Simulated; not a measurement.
**Band gap of Te2Pt (1T monolayer) from density functionals to GW**

Wanted: a ladder of band gaps for Te2Pt (1T monolayer), from density functionals to G0W0.

Program: an electronic-structure code. Level of theory: density functionals, hybrids and G0W0, plane waves, PAW. Results are calculated unless marked as measured.

### 1. The structure

The cell holds 3 atoms: 1 Pt and 2 Te. Cell: a = 4.027 Å, b = 4.027 Å, c = 28.700 Å, α = 90.0°, β = 90.0°, γ = 120.0°. Vacuum lies along c.

Coordinates:

```cif
data_structure
_symmetry_space_group_name_H-M 'P 1'
_symmetry_Int_Tables_number 1
_cell_length_a 4.0267
_cell_length_b 4.0267
_cell_length_c 28.7000
_cell_angle_alpha 90.000
_cell_angle_beta 90.000
_cell_angle_gamma 120.000
_cell_volume 403.01
loop_
_atom_site_label
_atom_site_type_symbol
_atom_site_fract_x
_atom_site_fract_y
_atom_site_fract_z
_atom_site_occupancy
Pt1 Pt 0.00000 0.00000 0.50000 1
Te2 Te 0.33333 0.66667 0.54832 1
Te3 Te 0.66667 0.33333 0.45168 1
```

The structure was relaxed with PBE. The runs that relaxed it are not among those shown. Spin-orbit coupling is left out unless a step names it. The Coulomb interaction is cut off across the vacuum.

The logs state that the PAW files were generated under PBE.

### 2. PBE on the 6×6×1 mesh

Levels along a band path and on the mesh show where this functional puts the band edges.

This step: DFT, PBE, plane waves, PAW; PAW set soft_1.

The input, input.yaml:

```yaml
crystal:
  lattice:
    - [4.0267128038, 0.0, 0.0]
    - [-2.0133564019, 3.4872355818, 0.0]
    - [0.0, 0.0, 28.7]
  atoms:
    - { symbol: Pt, position: [0.0, 0.0, 0.5] }
    - { symbol: Te, position: [0.3333333333, 0.6666666667, 0.5483232634] }
    - { symbol: Te, position: [0.6666666667, 0.3333333333, 0.4516767366] }
  periodic: [true, true, false]
kpoints:
  mp_grid: { grid: [6, 6, 1] }
  band_path:
    path:
      - [0, 0, 0]
      - [0.5, 0, 0]
      - [0.3333333333333, 0.3333333333333, 0]
      - [0, 0, 0]
    npoints: 10
hamiltonian:
  xc: pbe
  pseudopotentials: { kind: paw, paw: { folder: soft_1 } }
scf:
  occupations: { method: fermi_dirac, width: 0.02 }
  n_extra_bands: 5
output:
  eigenvalues: true
  forces: true
  stress: true
  write_density: true
  write_potential: true
  elf: true
  volumetric_format: npy
```

Command:

```bash
$ dft run input.yaml --threads 4 --pin off --max-ram 17510MiB --backend cpu --events-out ev --progress --plain --runs-dir out
```

Numbers of over 12 decimals in the logs are rounded to 6 here.

What it wrote:

```text
scf.n_extra_bands = 5 over 25 filled bands (N_el = 50.0): the run solves 30 bands
Engine: dft, aarch64-unknown-linux-gnu
Pseudopotentials: kind: paw
Pseudopotential: Pt, paw, valence charge 18, recommended cutoff 420 eV (normal), soft_1/Pt.paw
Pseudopotential: Te, paw, valence charge 16, recommended cutoff 420 eV (normal), soft_1/Te.paw
Functional definition: PBE
  parameter kappa = 0.804
  parameter beta = 0.066725
  exchange = pbe_x(kappa = kappa, mu = beta*pi^2/3)
  correlation = pbe_c(beta = beta)
Crystal: 3 atoms, lattice volume = 403.008 Å³
Basis set: ecut = 420 eV, 7907 PW (Γ), exchange–correlation on 54×54×384 points (8 copies of the dense FFT grid, shifted against one another)
Bands: 30, of which v1, the nominal top of the filled ones, is band 25 counted from 1 (24 counted from 0)
Symmetry: 12 space group operations
Space group: P-3m1 (ITA 164), of the structure as read, at distance tolerance 7.4e-5 Å
k-points: 7 of 36
Non-local potential: Pt, projectors of the file, l = 0: 3, l = 1: 2, l = 2: 2, l = 3: 1
Non-local potential: Te, projectors of the file, l = 0: 2, l = 1: 2, l = 2: 2, l = 3: 1
PAW form: soft (Blöchl's): semilocal exchange-correlation on the pseudo side does not see the compensation charge
PAW one-centre angular grid: Pt, 590 points (default); XC on 64 Gauss nodes
PAW one-centre angular grid: Te, 590 points (default); XC on 64 Gauss nodes
Initial density: superposition of atomic densities (neutral atoms: chi_scale 0, normalization atom)
Initial wavefunctions: pseudopotential atomic-orbital guess
Functional: x = pbe(κ = 0.804, μ = 0.219515), c = pbe(β = 0.066725)
SCF iter   1: F=—  HF=-26486.342265 eV  |F-HF|=—  |Δ(HF+E_count)|=         —  Δρ=2.52e-2  dr2=2.40e0  ethr=3.10e-3  ⟨swp⟩=16.3  Hψ=1530  notcnv=0
preconditioner: auto → Resta (q_TF=auto, 1.927 Å⁻¹)  ε∞=2.1  [insulator: Δε(μ)=1.335 eV  Ē_g=8.225 eV  σ=0.020 eV  W_gap=1.00  n_scr=58 (ndim 8)  ℏωp=8.7 eV  f_vac=0.760  D(μ)=0.00/eV (n_scr^D=0)  ε∞_Penn≈2.1  vacuum switching on, ρ_ref=4.9e-3 e/Å³]
SCF iter   2: F=—  HF=-26486.203893 eV  |F-HF|=—  |Δ(HF+E_count)|=   1.38e-1  Δρ=1.39e-2  dr2=1.73e0  ethr=3.10e-3  ⟨swp⟩=4.0  Hψ=566  notcnv=0  defer=7
SCF iter   3: F=—  HF=-26485.908450 eV  |F-HF|=—  |Δ(HF+E_count)|=   2.95e-1  Δρ=6.91e-3  dr2=1.01e-1  ethr=3.10e-3  ⟨swp⟩=3.3  Hψ=370  notcnv=0  defer=2
SCF iter   4: F=—  HF=-26485.894164 eV  |F-HF|=—  |Δ(HF+E_count)|=   1.43e-2  Δρ=1.07e-3  dr2=2.67e-3  ethr=2.02e-4  ⟨swp⟩=3.4  Hψ=408  notcnv=0  defer=3
SCF iter   5: F=—  HF=-26485.894446 eV  |F-HF|=—  |Δ(HF+E_count)|=   2.82e-4  Δρ=2.25e-4  dr2=1.75e-4  ethr=5.34e-6  ⟨swp⟩=3.9  Hψ=526  notcnv=0  defer=3
SCF iter   6: F=—  HF=-26485.894537 eV  |F-HF|=—  |Δ(HF+E_count)|=   9.08e-5  Δρ=4.42e-5  dr2=1.38e-5  ethr=3.51e-7  ⟨swp⟩=3.3  Hψ=374  notcnv=0  defer=3
SCF iter   7: F=—  HF=-26485.894643 eV  |F-HF|=—  |Δ(HF+E_count)|=   1.06e-4  Δρ=1.03e-5  dr2=4.38e-7  ethr=2.77e-8  ⟨swp⟩=3.6  Hψ=421  notcnv=0  defer=3
SCF iter   8: F=-26485.894644 eV  HF=-26485.894644 eV  |F-HF|=1.69e-8  |Δ(HF+E_count)|=   7.49e-7  Δρ=2.59e-6  dr2=2.56e-8  ethr=2.00e-10  ⟨swp⟩=23.4  Hψ=2243  notcnv=0
SCF 1 converged in 8 iterations: F = -26485.894644 eV  dr2 = 2.56e-8
[...]
NSCF: frozen V_eff on 31 k-points
WARN: The output density's exchange-correlation potential varies sharply where the density is thin. Do not read a vacuum level from v_tot or v_xc, or from such a field of the output density. On a cell that repeats whose density bears no net charge and no dipole along the vacuum's axis use v_es (v_loc + v_h of the components); under efield.dipole_correction with no amplitude use v_es + v_field, which holds any externa [...]
SCF converged after 8 iterations
Free energy (F): -26485.894644 eV
Harris-Foulkes:  -26485.894644 eV  (|F-HF|=1.69e-8)
Internal energy: -26485.894644 eV  (E = F + TS)
E sigma→0 (E₀):  -26485.894644 eV
Fermi energy:    -4.308879 eV
--- Per-component energies (eV) ---
  E_band       = -1594.213349
  E_kinetic    = 940.072388
  E_local      = -98250.484781  (includes V_loc(G=0)·N_el)
  E_nonlocal   = 334.208302
  E_hartree    = 48482.827636
  E_xc         = -476.773875
  E_vxc        = -474.511303  (∫ρ·V_xc dr)
  E_paw        = -18826.063484  (= ΣΔE_a)
  E_vpaw       = -1109.158295  (= ΣTr[D̂ρ^β])
  E_aug_tail   = 0.001249  (compensation charges beyond the density's cutoff)
  E_ewald      = 41310.317922
  E_smearing   = -0.000000  (= −TS)
  E_closure    = -0.000000  (closes the sum)
  Σ components = -26485.894644   (vs F -26485.894644, Δ=0.00e0)
--- Forces (eV/Å), atoms counted from 1 ---
  atom   1  Pt     0.00000000     0.00000000     0.00000000
  atom   2  Te    -0.00000000     0.00000000     0.00450846
  atom   3  Te     0.00000000     0.00000000    -0.00450846
  max |Σ_I F_I| component: 8.67e-19 eV/Å
--- 2D stress c σ (N/m, compression-positive) ---
        0.001140       0.000000       0.000000
       -0.000000       0.001140       0.000000
        0.000000       0.000000       0.000000
  P = ½ c Tr σ = 0.0011 N/m
--- Band table (eV; the first three rows and the last of 7) ---
  k-point 0: bands = [... 21 lower, -6.6657, -5.4082, -4.7955, -4.7955, -2.4643, -2.4643, -0.9822 (-0.9828°), -0.7028, ... 1 higher]
  k-point 1: bands = [... 21 lower, -7.1723, -5.5221, -5.0922, -5.0345, -3.7989, -2.7471, -0.3420, -0.1996, ... 1 higher]
  k-point 2: bands = [... 21 lower, -7.5764, -6.7052, -6.0545, -5.7008, -3.5848, -2.7857, -1.3651, 0.4385, ... 1 higher]
  k-point 6: bands = [... 21 lower, -7.8344, -7.2197, -6.4302, -6.4302, -3.6985, -3.6985, -0.3665, 1.8026, ... 1 higher]
  ° read free of the cell's end (the report's vacuum.weakly_bound_levels)
```

It took 4.2 s on 4 threads of Arm Neoverse V1, shared host; peak memory 0.69 GiB.

Reading the cycles: dr2 is the Hartree energy of the density residual (eV), the measure of convergence; HF is the Harris–Foulkes estimate of the energy, which meets the free energy F at convergence.

This step gave:

```
filled bands                    : 25
gap                             : 0.7993 eV
valence top at                  : Γ
conduction bottom at            : k = (0.200, 0.000, 0.000)
least direct gap                : 1.021 eV
cell height                     : 28.7 Å
thickness between outer atoms   : 2.774 Å
ionisation potential (top face) : 4.795 eV
electron affinity (top face)    : 3.996 eV
```

Over mesh and path the gap is 0.799 eV, from k = Γ to k = (0.200, 0.000, 0.000). The least direct gap found is 1.021 eV, at k = (0.200, 0.000, 0.000). On the 6×6×1 mesh alone the same run gives 0.997 eV, so that mesh misses an edge of PBE: 0.997 − 0.799 = +0.198 eV. The program's warnings for this run: xc potential rough in thin density.

### 3. PBE+SOC on the 6×6×1 mesh

This run has two-component orbitals with spin-orbit coupling.

This step: DFT, PBE with spin-orbit coupling, plane waves, PAW; PAW set soft_1.

input.yaml, the sections that differ from step 2:

```yaml
hamiltonian:
  xc: pbe
  pseudopotentials: { kind: paw_fr, paw: { folder: soft_1 } }
scf:
  occupations: { method: fermi_dirac, width: 0.02 }
  n_extra_bands: 10
magnetization:
  noncollinear: true
  spin_orbit: true
output:
  eigenvalues: true
  forces: true
  stress: true
# crystal, kpoints: as in step 2
```

What it wrote:

```text
[...]
non-collinear run that drives no moment, with spin-orbit: no starting moment large enough to seed its density (crystal.atoms[].spin), no starting occupations that ask for one, no magnetisation constraint and no magnetic field, so the semilocal B_xc is pinned to zero
Crystal: 3 atoms, lattice volume = 403.008 Å³
Basis set: ecut = 420 eV, 7907 PW (Γ), exchange–correlation on 54×54×384 points (8 copies of the dense FFT grid, shifted against one another)
Bands: 60, of which v1, the nominal top of the filled ones, is band 50 counted from 1 (49 counted from 0)
Symmetry: 12 space group operations + 12 with time reversal
[...]
k-points: 7 of 36
Projection manifold: j_resolved (fully-relativistic pseudo-atomic orbitals)
[...]
--- Forces (eV/Å), atoms counted from 1 ---
  atom   1  Pt     0.00000000    -0.00000000     0.00000000
  atom   2  Te    -0.00000000    -0.00000000     0.01580725
  atom   3  Te     0.00000000     0.00000000    -0.01580725
  max |Σ_I F_I| component: 1.30e-28 eV/Å
--- 2D stress c σ (N/m, compression-positive) ---
        0.104720      -0.000000       0.000000
        0.000000       0.104720       0.000000
        0.000000       0.000000       0.000000
  P = ½ c Tr σ = 0.1047 N/m
--- Band table (eV; the first three rows and the last of 7) ---
  k-point 0: bands = [... 46 lower, -4.8786, -4.8786, -4.3998, -4.3998, -2.5857, -2.5857, -2.3410, -2.3410, ... 6 higher]
  k-point 1: bands = [... 46 lower, -5.1239, -5.1239, -4.7879, -4.7879, -3.7774, -3.7774, -2.7449, -2.7449, ... 6 higher]
  k-point 2: bands = [... 46 lower, -6.2299, -6.2299, -5.5075, -5.5075, -3.5840, -3.5840, -2.7717, -2.7717, ... 6 higher]
  k-point 6: bands = [... 46 lower, -6.3918, -6.3918, -6.3214, -6.3214, -3.7348, -3.7348, -3.6443, -3.6443, ... 6 higher]
  ° read free of the cell's end (the report's vacuum.weakly_bound_levels)
[key lines of the parts left out:]
SCF converged after 8 iterations
Magnetization: |M| = 0.0000 μB,  M = (+0.0000, +0.0000, +0.0000) μB
Free energy (F): -26525.938651 eV
Fermi energy:    -4.109454 eV
```

The job ended after 52 s (4 threads; peak memory 1.7 GiB; 3.4 min of CPU time).

This step gave:

```
filled bands                    : 50
gap                             : 0.4171 eV
valence top at                  : Γ
conduction bottom at            : k = (0.233, 0.233, 0.000)
least direct gap                : 0.8545 eV
cell height                     : 28.7 Å
thickness between outer atoms   : 2.774 Å
ionisation potential (top face) : 4.400 eV
electron affinity (top face)    : 3.983 eV
```

Over mesh and path the gap is 0.417 eV, from k = Γ to k = (0.233, 0.233, 0.000). The least direct gap found is 0.854 eV, at k = (0.200, 0.000, 0.000). PBE+SOC against PBE: 0.417 − 0.799 = −0.382 eV. Mesh, set of files and cutoff are the same, but the conduction bottom lies at another k point, so this need not be the shift of one pair of states.

### 4. HSE06 on the 3×3×1 mesh

HSE06 mixes in a quarter of exact exchange at short range.

This step: DFT, HSE06, plane waves, PAW; PAW set soft_1.

The input, input.yaml:

```yaml
crystal:
  lattice:
    - [4.0267128038, 0.0, 0.0]
    - [-2.0133564019, 3.4872355818, 0.0]
    - [0.0, 0.0, 28.7]
  atoms:
    - { symbol: Pt, position: [0.0, 0.0, 0.5] }
    - { symbol: Te, position: [0.3333333333, 0.6666666667, 0.5483232634] }
    - { symbol: Te, position: [0.6666666667, 0.3333333333, 0.4516767366] }
  periodic: [true, true, false]
kpoints:
  mp_grid: { grid: [3, 3, 1] }
  band_path:
    path:
      - [0.0, 0.0, 0.0]
      - [0.5, 0.0, 0.0]
      - [0.3333333333, 0.3333333333, 0.0]
      - [0.2, 0.0, 0.0]
    npoints: 1
hamiltonian:
  xc: hse06
  pseudopotentials: { kind: paw, paw: { folder: soft_1 } }
scf:
  occupations: { method: fixed }
  n_extra_bands: 5
  convergence: { dr2_threshold: 1.0e-10 }
output:
  eigenvalues: true
```

What it wrote:

```text
[...]
davidson cushion auto → on  (no smearing: the cushion is to keep the highest requested band from converging to the state above it; pin scf.eigensolver.cushion to override)
Crystal: 3 atoms, lattice volume = 403.008 Å³
Basis set: ecut = 420 eV, 7907 PW (Γ)
Bands: 30, of which v1, the nominal top of the filled ones, is band 25 counted from 1 (24 counted from 0)
Symmetry: 12 space group operations
[...]
k-points: 3 of 9
[...]
Internal energy: -26497.122404 eV  (E = F + TS)
E sigma→0 (E₀):  -26497.122404 eV
Fermi energy:    -4.993326 eV
[...]
--- Band table (eV) ---
  k-point 0: bands = [... 21 lower, -7.3194, -5.5790, -4.9933, -4.9933, -2.1655, -2.1655, -0.6830, -0.4109, ... 1 higher]
  k-point 1: bands = [... 21 lower, -8.3486, -7.2982, -6.4795, -6.0178, -3.3321, -2.4662, -0.8822, 0.7362, ... 1 higher]
  k-point 2: bands = [... 21 lower, -8.8837, -7.6450, -7.0835, -7.0835, -3.4336, -3.4336, 0.2148, 2.2275, ... 1 higher]
  the weakly bound empty levels are not read free of the cell's end (exact_exchange)
[key lines of the parts left out:]
Free energy (F): -26497.122404 eV
```

Elapsed: 56 s, on 4 threads; peak memory 2.6 GiB.

This step gave:

* gap: 1.204 eV
* valence top at: Γ
* conduction bottom at: k = (0.200, 0.000, 0.000)
* least direct gap: 1.416 eV
* ionisation potential (top face): 4.993 eV
* electron affinity (top face): 3.789 eV
* exact-exchange fraction: 0.25

Over mesh and listed points the gap is 1.204 eV, from k = Γ to k = (0.200, 0.000, 0.000). The least direct gap found is 1.416 eV, at k = (0.200, 0.000, 0.000). On the 3×3×1 mesh alone the same run gives 1.560 eV, so that mesh misses an edge of HSE06: 1.560 − 1.204 = +0.356 eV. HSE06 against PBE: 1.204 − 0.799 = +0.405 eV. The runs also differ in mesh (6×6×1 and 3×3×1), so how much of this comes from the functional alone is not known.

### 5. PBE0 on the 3×3×1 mesh

PBE0 mixes in a quarter of exact exchange at all distances.

This step: DFT, PBE0, plane waves, PAW; PAW set soft_1.

Changes to input.yaml since step 4:

```diff
@@ -20,3 +20,3 @@
 hamiltonian:
-  xc: hse06
+  xc: pbe0
   pseudopotentials: { kind: paw, paw: { folder: soft_1 } }
@@ -25,3 +25,2 @@
   n_extra_bands: 5
-  convergence: { dr2_threshold: 1.0e-10 }
 output:
```

What it wrote:

```text
[...]
Crystal: 3 atoms, lattice volume = 403.008 Å³
Basis set: ecut = 420 eV, 7907 PW (Γ)
Bands: 30, of which v1, the nominal top of the filled ones, is band 25 counted from 1 (24 counted from 0)
Symmetry: 12 space group operations
[...]
k-points: 3 of 9
[...]
SCF iter   6: F=-26486.014564 eV  HF=-26486.014597 eV  |F-HF|=3.28e-5  |Δ(HF+E_count)|=   8.08e-5  Δρ=1.45e-4  dr2=5.40e-5  ethr=1.39e-6  ⟨swp⟩=4.0  Hψ=272  notcnv=0
[...]
Internal energy: -26492.631034 eV  (E = F + TS)
E sigma→0 (E₀):  -26492.631034 eV
Fermi energy:    -5.327429 eV
[...]
--- Band table (eV) ---
  k-point 0: bands = [... 21 lower, -7.7199, -5.8925, -5.3274, -5.3274, -1.8418, -1.8418, -0.4206, -0.1627, ... 1 higher]
  k-point 1: bands = [... 21 lower, -8.7567, -7.6795, -6.8427, -6.3590, -2.9981, -2.1307, -0.5320, 1.0152, ... 1 higher]
  k-point 2: bands = [... 21 lower, -9.3066, -8.0133, -7.4637, -7.4637, -3.0993, -3.0993, 0.5799, 2.5782, ... 1 higher]
  the weakly bound empty levels are not read free of the cell's end (exact_exchange)
[key lines of the parts left out:]
Free energy (F): -26492.631034 eV
```

The job ended after 62 s (4 threads; peak memory 2.5 GiB; 3.7 min of CPU time).

This step gave:

```
gap                             : 1.710 eV
valence top at                  : Γ
conduction bottom at            : k = (0.200, 0.000, 0.000)
least direct gap                : 1.807 eV
ionisation potential (top face) : 5.327 eV
electron affinity (top face)    : 3.617 eV
exact-exchange fraction         : 0.25
```

Over mesh and listed points the gap is 1.710 eV, from k = Γ to k = (0.200, 0.000, 0.000). The least direct gap found is 1.807 eV, at k = (0.200, 0.000, 0.000). On the 3×3×1 mesh alone the same run gives 2.228 eV, so that mesh misses an edge of PBE0: 2.228 − 1.710 = +0.518 eV. PBE0 against HSE06: 1.710 − 1.204 = +0.506 eV, with the same mesh, files and cutoff, and both edges at the same k points.

### 6. G0W0@PBE, 6×6×1 mesh, 781 empty bands, screening to 90 eV, PAW set soft_1 files

G0W0 replaces the xc potential by a self-energy built once from the orbitals of the start. Levels are corrected in the window of bands that the input names, at points of the mesh.

This step: G0W0 on PBE, plane waves, PAW; PAW set soft_1.

The input, input.yaml:

```yaml
crystal:
  lattice:
    - [4.0267128038, 0.0, 0.0]
    - [-2.0133564019, 3.4872355818, 0.0]
    - [0.0, 0.0, 28.7]
  atoms:
    - { symbol: Pt, position: [0.0, 0.0, 0.5] }
    - { symbol: Te, position: [0.3333333333, 0.6666666667, 0.5483232634] }
    - { symbol: Te, position: [0.6666666667, 0.3333333333, 0.4516767366] }
  periodic: [true, true, false]
kpoints:
  mp_grid: { grid: [6, 6, 1] }
hamiltonian:
  xc: pbe
  pseudopotentials: { kind: paw, paw: { folder: soft_1 } }
scf:
  occupations: { method: fixed }
  convergence: { dr2_threshold: 1.0e-10 }
gw:
  n_empty_bands: 781
  ecut_chi: 90.0
  qp_bands: [v2, c2]
  qp_kpoints: band_edges
  screening: { model: contour_deformation }
```

What it wrote:

```text
[...]
Crystal: 3 atoms, lattice volume = 403.008 Å³
Basis set: ecut = 420 eV, 7907 PW (Γ)
Bands: 30, of which v1, the nominal top of the filled ones, is band 25 counted from 1 (24 counted from 0)
Symmetry: 12 space group operations
[...]
k-points: 7 of 36
[...]
1    27     -2.7471   -14.9334    -3.0997   -18.3097  0.6692    -2.4630    -2.4705  root
[...]
6    24     -6.4302   -23.4842     3.0789   -20.0868  0.6494    -6.7546    -6.7486  root
     6    25     -6.4302   -23.4842     3.0789   -20.0868  0.6494    -6.7546    -6.7486  root
     6    26     -3.6985   -14.0301    -2.8563   -17.1344  0.6864    -3.4466    -3.4505  root
     6    27     -3.6985   -14.0301    -2.8563   -17.1344  0.6864    -3.4466    -3.4505  root
[key lines of the parts left out:]
SCF converged after 10 iterations
Free energy (F): -26485.894635 eV
Fermi energy:    -4.795420 eV
```

Elapsed: 11 min, on 4 threads; peak memory 5.9 GiB.

Numbers from this step:

| Quantity | Value |
| --- | --- |
| bands summed | 806 |
| plane waves in the screening matrix | 783 |
| G0W0 gap over the corrected points | 1.617 eV |
| k of the valence top | 0, 0, 0 |
| k of the conduction bottom | 0, 0.1667, 0 |
| starting gap on the mesh | 0.9965 eV |
| Z at the valence top | 0.6960 |
| Z at the conduction bottom | 0.6975 |
| least direct G0W0 gap over the corrected points | 1.911 eV |

Over 6 of 7 irreducible mesh points the G0W0 gap is 1.617 eV, from k = Γ to k = (0.000, 0.167, 0.000). The PBE gap of this run on the mesh is 0.996 eV. The two states that bound the G0W0 gap lie that far apart at the start, so the correction of the gap is 1.617 − 0.996 = +0.621 eV.

[end of part 1 of 2]

[Paths, hosts, dates, memory and timing lines, banners, echoed tables and standing remarks are left out of the program output.]

[Logs are printed without paths, hosts, clocks, repeated set-up lines and the standing remarks that a program may print on its own settings, such as how far it seeks lower states.]

[Runs of the session that timed out or met a known fault of the program may be left out.]

[Cells called generated may have been cut or substituted from an entry of the Crystallography Open Database or the Materials Project.]

[Hosts, paths, dates, database ids (printed as entryN), source tags and the programs' standing remarks are cut or masked in the printed files.]
